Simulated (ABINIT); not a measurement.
# Quasiparticle gap of AlGaP2 (zincblende [001] superlattice) (P-4m2) in ABINIT

Wanted: ground state, empty states, screening and self-energy for AlGaP2 (zincblende [001] superlattice) (P-4m2).

Program: ABINIT 10.8.3. Level of theory: LDA and many-body steps on it, plane waves. Results are calculated unless marked as measured.

The structure was built from a prototype and need not be the compound's stable phase.

## 1. Starting point

It takes space group P-4m2 (No. 115, tetragonal). Conventional cell: a = 3.831 Å, b = 3.831 Å, c = 10.812 Å, α = 90.00°, β = 90.00°, γ = 90.00°. Nearest to Ga lie 4 P at 2.34 Å. Nearest to P lie 4 Ga at 2.34 Å. Nearest to P lie 2 Ga at 2.34 Å and 2 Al at 2.35 Å. Nearest to Al lie 4 P at 2.35 Å. Nearest to P lie 4 Al at 2.35 Å. It derives from GaP. Farther neighbours are not listed.

As a file:

```cif
data_structure
_symmetry_space_group_name_H-M 'P-4m2'
_symmetry_Int_Tables_number 115
_cell_length_a 3.8307
_cell_length_b 3.8307
_cell_length_c 10.8117
_cell_angle_alpha 90.000
_cell_angle_beta 90.000
_cell_angle_gamma 90.000
_cell_volume 158.65
loop_
_atom_site_label
_atom_site_type_symbol
_atom_site_symmetry_multiplicity
_atom_site_Wyckoff_symbol
_atom_site_fract_x
_atom_site_fract_y
_atom_site_fract_z
_atom_site_occupancy
Ga1 Ga 2 g 0.50000 0.00000 0.87594 1
P1 P 1 a 0.00000 0.00000 0.00000 1
P2 P 2 f 0.50000 0.50000 0.24860 1
Al1 Al 2 g 0.50000 0.00000 0.37411 1
P3 P 1 d 0.00000 0.00000 0.50000 1
```

The structure was relaxed with LDA. The structure type comes from a generator and need not be one that this composition takes. The runs that relaxed it are not among those shown.

## 2. Ground state

This step: ABINIT 10.8.3; DFT, LDA, plane waves, norm-conserving pseudopotentials.

The ground-state density comes first.

Contents of run.abi:

```
acell 3*1.0 Angstrom
rprim 
  3.830688026616 0.000000000000 0.000000000000
  0.000000000000 3.830688026616 0.000000000000
  0.000000000000 0.000000000000 10.811721954757
ntypat 3
znucl 31 15 13
natom 8
typat 1 2 1 2 3 2 3 2
xred 
  -0.000000000000 0.000000000000 0.063441387724
  0.500000000000 0.000000000000 0.187500000000
  0.500000000000 0.500000000000 0.311558612276
  -0.000000000000 0.500000000000 0.436103697688
  -0.000000000000 0.000000000000 0.561612115220
  0.500000000000 0.000000000000 0.687500000000
  0.500000000000 0.500000000000 0.813387884780
  -0.000000000000 0.500000000000 0.938896302312
pp_dirpath "pseudos"
pseudos "Ga.upf, P.upf, Al.upf"
ecut 45
ngkpt 4 4 2
nshiftk 1
shiftk 0 0 0
kptopt 1
chksymbreak 0
nband 42
occopt 1
tolvrs 1e-08
nstep 60
prtwf 0
optforces 0
optstress 0
indata_prefix "in"
outdata_prefix "out"
tmpdata_prefix "tmp"
```

Run with:

```bash
OMP_NUM_THREADS=1 mpirun -n 8 abinit run.abi > log
```

Numbers of over 12 decimals in the logs are rounded to 6 here.

Output:

```text
.Version 10.8.3 of ABINIT. v10.8.2 released Aug 2026.

 Symmetries : space group P-4 m 2 (#115); Bravais tP (primitive tetrag.)
================================================================================
 Values of the parameters that define the memory need of the present run
     intxc =       0    ionmov =       0      iscf =       7    lmnmax =       6
     lnmax =       6     mgfft =     125  mpssoang =       3    mqgrid =    6170
     natom =       8  nloc_mem =       1    nspden =       1   nspinor =       1
    nsppol =       1      nsym =       8    n1xccc =    2501    ntypat =       3
    occopt =       1   xclevel =       1
-    mband =          42        mffmem =           1         mkmem =           2
       mpw =       15476          nfft =      253125          nkpt =          12
================================================================================
  Rough estimation (10% accuracy) of disk space for files :
================================================================================

--------------------------------------------------------------------------------
------------- Echo of variables that govern the present computation ------------
--------------------------------------------------------------------------------
 -outvars: echo values of preprocessed input variables --------
            acell      1.8897261259E+00  1.8897261259E+00  1.8897261259E+00 Bohr

      chksymbreak           0
             ecut      4.50000000E+01 Hartree
-          fftalg         312

              ixc       -1012
              kpt      0.00000000E+00  0.00000000E+00  0.00000000E+00
                       2.50000000E-01  0.00000000E+00  0.00000000E+00
                       5.00000000E-01  0.00000000E+00  0.00000000E+00
                       2.50000000E-01  2.50000000E-01  0.00000000E+00
                       5.00000000E-01  2.50000000E-01  0.00000000E+00
                       5.00000000E-01  5.00000000E-01  0.00000000E+00
                       0.00000000E+00  0.00000000E+00  5.00000000E-01
                       2.50000000E-01  0.00000000E+00  5.00000000E-01
                       5.00000000E-01  0.00000000E+00  5.00000000E-01
                       2.50000000E-01  2.50000000E-01  5.00000000E-01
                       5.00000000E-01  2.50000000E-01  5.00000000E-01
[...]
kptrlatt        4    0    0      0    4    0      0    0    2
          kptrlen      2.89558050E+01
P           mkmem           2
            natom           8
            nband          42
            ngfft          45      45     125
             nkpt          12
            nstep          60
             nsym           8
           ntypat           3
              occ      2.000000  2.000000  2.000000  2.000000  2.000000  2.000000
                       2.000000  2.000000  2.000000  2.000000  2.000000  2.000000
                       2.000000  2.000000  2.000000  2.000000  2.000000  2.000000
                       2.000000  2.000000  2.000000  2.000000  2.000000  2.000000
                       2.000000  2.000000  2.000000  2.000000  2.000000  2.000000
                       2.000000  2.000000  2.000000  2.000000  0.000000  0.000000
                       0.000000  0.000000  0.000000  0.000000  0.000000  0.000000
        optforces           0
        optstress           0
            prtwf           0
            rprim      3.8306880266E+00  0.0000000000E+00  0.0000000000E+00
[...]
spgroup         115

           tolvrs      1.00000000E-08

             xred      0.0000000000E+00  0.0000000000E+00  6.3441387724E-02
[...]
znucl       31.00000   15.00000   13.00000

================================================================================

 chkinp: Checking input parameters for consistency.

================================================================================
== DATASET  1 ==================================================================
-   mpi_nproc: 8, omp_nthreads: 1 (-1 if OMP is not activated)
-    --> not optimal distribution: autoparal keyword recommended in input file <--

--- !DatasetInfo
iteration_state: {dtset: 1, }
dimensions: {natom: 8, nkpt: 12, mband: 42, nsppol: 1, nspinor: 1, nspden: 1, mpw: 15476, }
cutoff_energies: {ecut:  45.0, pawecutdg:  -1.0, }
electrons: {nelect:   6.80000000E+01, charge:   0.00000000E+00, occopt:   1.00000000E+00, tsmear:   1.00000000E-02, }

 Real(R)+Recip(G) space primitive vectors, cartesian coordinates (Bohr,Bohr^-1):
 R(1)=  7.2389512  0.0000000  0.0000000  G(1)=  0.1381416  0.0000000  0.0000000
 R(2)=  0.0000000  7.2389512  0.0000000  G(2)=  0.0000000  0.1381416  0.0000000
 R(3)=  0.0000000  0.0000000 20.4311934  G(3)=  0.0000000  0.0000000  0.0489448
 Unit cell volume ucvol=  1.0706439E+03 bohr^3
 Angles (23,13,12)=  9.00000000E+01  9.00000000E+01  9.00000000E+01 degrees

 getcut: wavevector=  0.0000  0.0000  0.0000  ngfft=  45  45 125
         ecut(hartree)=     45.000   => boxcut(ratio)=   2.00982

--- Pseudopotential description ------------------------------------------------
- Ga Generated using ONCVPSP code by D. R. Hamann
- 31.00000  21.00000  180309                  znucl, zion, pspdat
12 -1012 2 -1 1858                            pspcod,pspxc,lmax,lloc,mmax
     nproj     2     2     2
  pspatm : epsatm=   21.89818218
[...]
nproj     2     2     2
  pspatm : epsatm=    0.57439143
         --- l  ekb(1:nproj) -->
[...]
pspatm: atomic psp has been read  and splines computed

   4.96887410E+03                                ecore*ucvol(ha*bohr**3)
--------------------------------------------------------------------------------

_setup2: Arith. and geom. avg. npw (full set) are   15440.219   15440.181

================================================================================

--- !BeginCycle
iteration_state: {dtset: 1, }
solver: {iscf: 7, nstep: 60, nline: 4, wfoptalg: 0, }
tolerances: {tolvrs: 1.00E-08, }

     iter   Etot(hartree)      deltaE(h)  residm     vres2
 ETOT  1  -502.34318489719    -5.023E+02 4.808E-01 3.268E+05
 ETOT  2  -502.27269584991     7.049E-02 1.425E-01 6.674E+05
 ETOT  3  -525.46180140572    -2.319E+01 9.028E-02 4.115E+04
 ETOT  4  -526.45249504623    -9.907E-01 4.033E-02 3.445E+04
 ETOT  5  -527.17302883829    -7.205E-01 1.884E-02 2.429E+04
 ETOT  6  -528.00867943911    -8.357E-01 1.645E-02 1.157E+04
 ETOT  7  -528.27414689654    -2.655E-01 2.232E-02 6.693E+03
 ETOT  8  -528.48866750939    -2.145E-01 4.006E-02 2.292E+03
 ETOT  9  -528.49355696026    -4.889E-03 6.806E-03 1.643E+03
 ETOT 10  -528.56669799652    -7.314E-02 2.926E-03 3.676E+01
 ETOT 11  -528.56803836838    -1.340E-03 1.785E-03 4.634E-01
 ETOT 12  -528.56805962818    -2.126E-05 4.932E-04 2.230E-01
 ETOT 13  -528.56807029820    -1.067E-05 2.201E-03 2.398E-02
 ETOT 14  -528.56807110549    -8.073E-07 2.843E-03 8.953E-04
 ETOT 15  -528.56807113468    -2.919E-08 5.513E-03 6.202E-06
 ETOT 16  -528.56807113482    -1.361E-10 7.116E-04 1.534E-06
 ETOT 17  -528.56807113489    -7.401E-11 6.796E-04 2.066E-09

 At SCF step   17       vres2   =  2.07E-09 < tolvrs=  1.00E-08 =>converged.

--- !ResultsGS
iteration_state: {dtset: 1, }
comment   : Summary of ground state results
lattice_vectors:
- [  7.2389512,   0.0000000,   0.0000000, ]
- [  0.0000000,   7.2389512,   0.0000000, ]
- [  0.0000000,   0.0000000,  20.4311934, ]
lattice_lengths: [   7.23895,    7.23895,   20.43119, ]
lattice_angles: [ 90.000,  90.000,  90.000, ] # degrees, (23, 13, 12)
lattice_volume:   1.0706439E+03
convergence: {deltae: -7.401E-11, res2:  2.066E-09, residm:  6.796E-04, diffor:  0.000E+00, }
etotal    :  -5.28568071E+02
entropy   :   0.00000000E+00
fermie    :   1.77455245E-01
cartesian_stress_tensor: null
pressure_GPa: null
xred      :
- [  0.0000E+00,   0.0000E+00,   6.3441E-02, Ga]
- [  5.0000E-01,   0.0000E+00,   1.8750E-01,  P]
- [  5.0000E-01,   5.0000E-01,   3.1156E-01, Ga]
- [  0.0000E+00,   5.0000E-01,   4.3610E-01,  P]
- [  0.0000E+00,   0.0000E+00,   5.6161E-01, Al]
- [  5.0000E-01,   0.0000E+00,   6.8750E-01,  P]
- [  5.0000E-01,   5.0000E-01,   8.1339E-01, Al]
- [  0.0000E+00,   5.0000E-01,   9.3890E-01,  P]
cartesian_forces: null
force_length_stats: {min: null, max: null, mean: null, }

 Integrated electronic density in atomic spheres:
 ------------------------------------------------
 Atom  Sphere_radius  Integrated_density
[...]
================================================================================

 ----iterations are completed or convergence reached----

 Mean square residual over all n,k,spin=   34.007E-07; max=  67.957E-05
 reduced coordinates (array xred) for    8 atoms
[...]
0.000000000000      0.500000000000      0.436103697688
       0.000000000000      0.000000000000      0.561612115220
       0.500000000000      0.000000000000      0.687500000000
       0.500000000000      0.500000000000      0.813387884780
       0.000000000000      0.500000000000      0.938896302312
 rms dE/dt=  0.0000E+00; max dE/dt=  0.0000E+00; dE/dt below (all hartree)
    1       0.000000000000      0.000000000000      0.000000000000
    2       0.000000000000      0.000000000000      0.000000000000
    3       0.000000000000      0.000000000000      0.000000000000
    4       0.000000000000      0.000000000000      0.000000000000
    5       0.000000000000      0.000000000000      0.000000000000
    6       0.000000000000      0.000000000000      0.000000000000
    7       0.000000000000      0.000000000000      0.000000000000
    8       0.000000000000      0.000000000000      0.000000000000

 cartesian coordinates (angstrom) at end:
    1      0.000000     0.000000     0.685911
    2      1.915344     0.000000     2.027198
    3      1.915344     1.915344     3.368485
    4      0.000000     1.915344     4.715032
    5      0.000000     0.000000     6.071994
    6      1.915344     0.000000     7.433059
    7      1.915344     1.915344     8.794124
    8      0.000000     1.915344    10.151086
 length scales=  1.889726125908  1.889726125908  1.889726125908 bohr
              =  1.000000000000  1.000000000000  1.000000000000 angstroms
 prteigrs : about to open file out_EIG
 Fermi (or HOMO) energy (hartree) =   0.17746   Average Vxc (hartree)=  -0.36006
 Eigenvalues (hartree) for nkpt=  12  k points:
 kpt#   1, nband= 42, wtk=  0.03125, kpt=  0.0000  0.0000  0.0000 (reduced coord)
  -5.06225   -5.06225   -3.26723   -3.26720   -3.26700   -3.26700   -3.26686   -3.26686
  -0.35981   -0.35744   -0.35589   -0.35589   -0.35468   -0.35468   -0.35382   -0.35310
  -0.35235   -0.35190   -0.27271   -0.23406   -0.23155   -0.16781   -0.05144    0.05432
   0.05549    0.08534    0.08534    0.11976    0.11976    0.12031    0.12031    0.17723
   0.17746    0.17746    0.22844    0.24645    0.25528    0.26686    0.27787    0.31808
   0.32888    0.32904
 prteigrs : prtvol=0 or 1, do not print more k-points.

--- !EnergyTerms
iteration_state     : {dtset: 1, }
comment             : Components of total free energy in Hartree
kinetic             :  2.52043113427513E+02
hartree             :  3.17159090418270E+02
xc                  : -6.09961817965254E+01
Ewald energy        : -1.56933447285795E+02
psp_core            :  4.64101480968595E+00
local_psp           : -7.71128610353934E+02
non_local_psp       : -1.13353050354107E+02
total_energy        : -5.28568071134893E+02
total_energy_eV     : -1.43830699409447E+04
band_energy         : -6.66068975926045E+01

== END DATASET(S) ==============================================================
================================================================================

 -outvars: echo values of variables after computation  --------
           etotal     -5.2856807113E+02
            nband          42
             nkpt          12
          spgroup         115
 [... the other variables as echoed above ...]

 Calculation completed.
```

Wall time 2.3 min (8 MPI ranks of Arm Neoverse N1, shared host); peak memory 1.1 GiB; 18 min of CPU time.

This step gave:

- total energy: -14383.0699 eV
- gap: 1.370 eV
- k of the valence top: 0, 0, 0
- k of the conduction bottom: 0.5, 0.5, 0
- least direct gap: 1.387 eV

The gap is indirect, with the least direct gap 0.017 eV higher.

## 3. Empty states on the mesh, 4×4×1 mesh, 249 bands

The sums over transitions need many empty states on a uniform mesh; this step solves for them.

Changes to run.abi since step 2:

```diff
@@ -21,3 +21,3 @@
 ecut 45
-ngkpt 4 4 2
+ngkpt 4 4 1
 nshiftk 1
@@ -26,9 +26,10 @@
 chksymbreak 0
-nband 42
-occopt 1
-tolvrs 1e-08
+iscf -2
+irdden 1
+istwfk *1
+nband 249
+nbdbuf 22
+tolwfr 1e-09
 nstep 60
-prtwf 0
-optforces 0
-optstress 0
+prtvol 0
 indata_prefix "in"
```

Run with:

```bash
OMP_NUM_THREADS=1 mpirun -n 6 abinit run.abi > log
```

Output:

```text
.Version 10.8.3 of ABINIT. v10.8.2 released Aug 2026.

 Symmetries : space group P-4 m 2 (#115); Bravais tP (primitive tetrag.)
[... echo of the input left out ...]
== DATASET  1 ==================================================================
-   mpi_nproc: 6, omp_nthreads: 1 (-1 if OMP is not activated)

--- !DatasetInfo
iteration_state: {dtset: 1, }
dimensions: {natom: 8, nkpt: 6, mband: 249, nsppol: 1, nspinor: 1, nspden: 1, mpw: 15521, }
cutoff_energies: {ecut:  45.0, pawecutdg:  -1.0, }
electrons: {nelect:   6.80000000E+01, charge:   0.00000000E+00, occopt:   1.00000000E+00, tsmear:   1.00000000E-02, }

 Real(R)+Recip(G) space primitive vectors, cartesian coordinates (Bohr,Bohr^-1):
 R(1)=  7.2389512  0.0000000  0.0000000  G(1)=  0.1381416  0.0000000  0.0000000
 R(2)=  0.0000000  7.2389512  0.0000000  G(2)=  0.0000000  0.1381416  0.0000000
 R(3)=  0.0000000  0.0000000 20.4311934  G(3)=  0.0000000  0.0000000  0.0489448
 Unit cell volume ucvol=  1.0706439E+03 bohr^3
 Angles (23,13,12)=  9.00000000E+01  9.00000000E+01  9.00000000E+01 degrees

 getcut: wavevector=  0.0000  0.0000  0.0000  ngfft=  45  45 125
         ecut(hartree)=     45.000   => boxcut(ratio)=   2.00982

--- Pseudopotential description ------------------------------------------------
- Ga Generated using ONCVPSP code by D. R. Hamann
- 31.00000  21.00000  180309                  znucl, zion, pspdat
12 -1012 2 -1 1858                            pspcod,pspxc,lmax,lloc,mmax
     nproj     2     2     2
  pspatm : epsatm=   21.89818218
         --- l  ekb(1:nproj) -->
             0    4.942386   -1.222782
             1   -5.724586   -1.365263
             2  -10.663097   -3.851155
 pspatm: atomic psp has been read  and splines computed

- P Generated using ONCVPSP code by D. R. Hamann
- 15.00000   5.00000  180309                  znucl, zion, pspdat
12 -1012 2 -1 1298                            pspcod,pspxc,lmax,lloc,mmax
     nproj     2     2     2
  pspatm : epsatm=    7.03163270
         --- l  ekb(1:nproj) -->
[...]
pspatm: atomic psp has been read  and splines computed

- Al Generated using ONCVPSP code by D. R. Hamann
- 13.00000   3.00000  180309                  znucl, zion, pspdat
12 -1012 2 -1 1854                            pspcod,pspxc,lmax,lloc,mmax
     nproj     2     2     2
  pspatm : epsatm=    0.57439143
         --- l  ekb(1:nproj) -->
[...]
pspatm: atomic psp has been read  and splines computed

--------------------------------------------------------------------------------

================================================================================
 prteigrs : about to open file out_EIG
 Non-SCF case, kpt    1 (  0.00000  0.00000  0.00000), residuals and eigenvalues=
  4.82E-10  3.39E-10  3.28E-10  4.97E-10  3.63E-10  4.11E-10  5.45E-10  3.78E-10
  2.44E-10  3.82E-10  2.29E-10  3.75E-10  4.73E-10  5.17E-10  3.58E-10  3.75E-10
  5.91E-10  3.88E-10  4.11E-10  5.63E-10  3.53E-10  7.71E-10  2.43E-10  6.99E-10
[...]
6.33E-04
 -5.0622E+00 -5.0622E+00 -3.2672E+00 -3.2672E+00 -3.2670E+00 -3.2670E+00
 -3.2669E+00 -3.2669E+00 -3.5981E-01 -3.5744E-01 -3.5589E-01 -3.5589E-01
 -3.5468E-01 -3.5468E-01 -3.5382E-01 -3.5310E-01 -3.5234E-01 -3.5190E-01
[...]
2.3295E+00  2.3295E+00  2.3536E+00  2.3537E+00  2.3537E+00  2.3703E+00
  2.3703E+00  2.3756E+00  2.4173E+00  2.4188E+00  2.4262E+00  2.4264E+00
[...]
prteigrs : prtvol=0 or 1, do not print more k-points.

--- !ResultsGS
iteration_state: {dtset: 1, }
comment   : Summary of ground state results
lattice_vectors:
- [  7.2389512,   0.0000000,   0.0000000, ]
- [  0.0000000,   7.2389512,   0.0000000, ]
- [  0.0000000,   0.0000000,  20.4311934, ]
lattice_lengths: [   7.23895,    7.23895,   20.43119, ]
lattice_angles: [ 90.000,  90.000,  90.000, ] # degrees, (23, 13, 12)
lattice_volume:   1.0706439E+03
convergence: {deltae:  0.000E+00, res2:  0.000E+00, residm:  9.997E-10, diffor:  0.000E+00, }
etotal    :  -5.28568071E+02
entropy   :   0.00000000E+00
fermie    :   1.77455245E-01
cartesian_stress_tensor: null
pressure_GPa: null
xred      :
- [  0.0000E+00,   0.0000E+00,   6.3441E-02, Ga]
- [  5.0000E-01,   0.0000E+00,   1.8750E-01,  P]
- [  5.0000E-01,   5.0000E-01,   3.1156E-01, Ga]
- [  0.0000E+00,   5.0000E-01,   4.3610E-01,  P]
- [  0.0000E+00,   0.0000E+00,   5.6161E-01, Al]
- [  5.0000E-01,   0.0000E+00,   6.8750E-01,  P]
- [  5.0000E-01,   5.0000E-01,   8.1339E-01, Al]
- [  0.0000E+00,   5.0000E-01,   9.3890E-01,  P]
cartesian_forces: null
force_length_stats: {min: null, max: null, mean: null, }

 Integrated electronic density in atomic spheres:
 ------------------------------------------------
 Atom  Sphere_radius  Integrated_density
[...]
================================================================================

 ----iterations are completed or convergence reached----

 Mean square residual over all n,k,spin=   51.362E-11; max=  99.974E-11
 reduced coordinates (array xred) for    8 atoms
[...]
0.500000000000      0.500000000000      0.813387884780
       0.000000000000      0.500000000000      0.938896302312

 cartesian coordinates (angstrom) at end:
    1      0.000000     0.000000     0.685911
    2      1.915344     0.000000     2.027198
    3      1.915344     1.915344     3.368485
[...]
7      1.915344     1.915344     8.794124
    8      0.000000     1.915344    10.151086
 length scales=  1.889726125908  1.889726125908  1.889726125908 bohr
              =  1.000000000000  1.000000000000  1.000000000000 angstroms
 prteigrs : about to open file out_EIG
 Eigenvalues (hartree) for nkpt=   6  k points:
 kpt#   1, nband=249, wtk=  0.06250, kpt=  0.0000  0.0000  0.0000 (reduced coord)
[...]
2.30187    2.30470    2.32955    2.32955    2.35356    2.35372    2.35372    2.37028
   2.37028    2.37561    2.41729    2.41876    2.42616    2.42641    2.43010    2.46812
   2.47813
 prteigrs : prtvol=0 or 1, do not print more k-points.

== END DATASET(S) ==============================================================
================================================================================

 -outvars: echo values of variables after computation  --------
            nband         249
             nkpt           6
          spgroup         115
 [... the other variables as echoed above ...]

 Calculation completed.
```

Run time: 6.6 min. Hardware: 6 MPI ranks; peak memory 0.99 GiB; 39 min of CPU time.

Numbers from this step:

```yaml
gap: 1.370 eV
k_of_the_valence_top: 0, 0, 0
k_of_the_conduction_bottom: 0.5, 0.5, 0
least_direct_gap: 1.387 eV
k_points_computed: 6
lowest_point_of_the_top_converged_band_above_the_valence_top: 54.7665 eV
```

On this mesh the gap is 1.370 eV.

(Part 1 of 2 ends here.)

[Paths, hosts, dates, memory and timing lines, banners, echoed tables and standing remarks are left out of the program output.]

[Logs are printed without paths, hosts, clocks, repeated set-up lines and the standing remarks that a program may print on its own settings, such as how far it seeks lower states.]

[Runs of the session that timed out or met a known fault of the program may be left out.]

[Hosts, paths, dates, database ids (printed as entryN), source tags and the programs' standing remarks are cut or masked in the printed files.]

[G0W0 gaps are taken among the corrected bands and points alone; a level outside them can change the order at an edge.]

[Where the unnamed code stands beside ABINIT at settings called matched, ABINIT's density can come from a denser mesh and the files from another edition; pairs whose starting gaps differed by over 0.03 eV were left out, so agreement reads better than it is.]
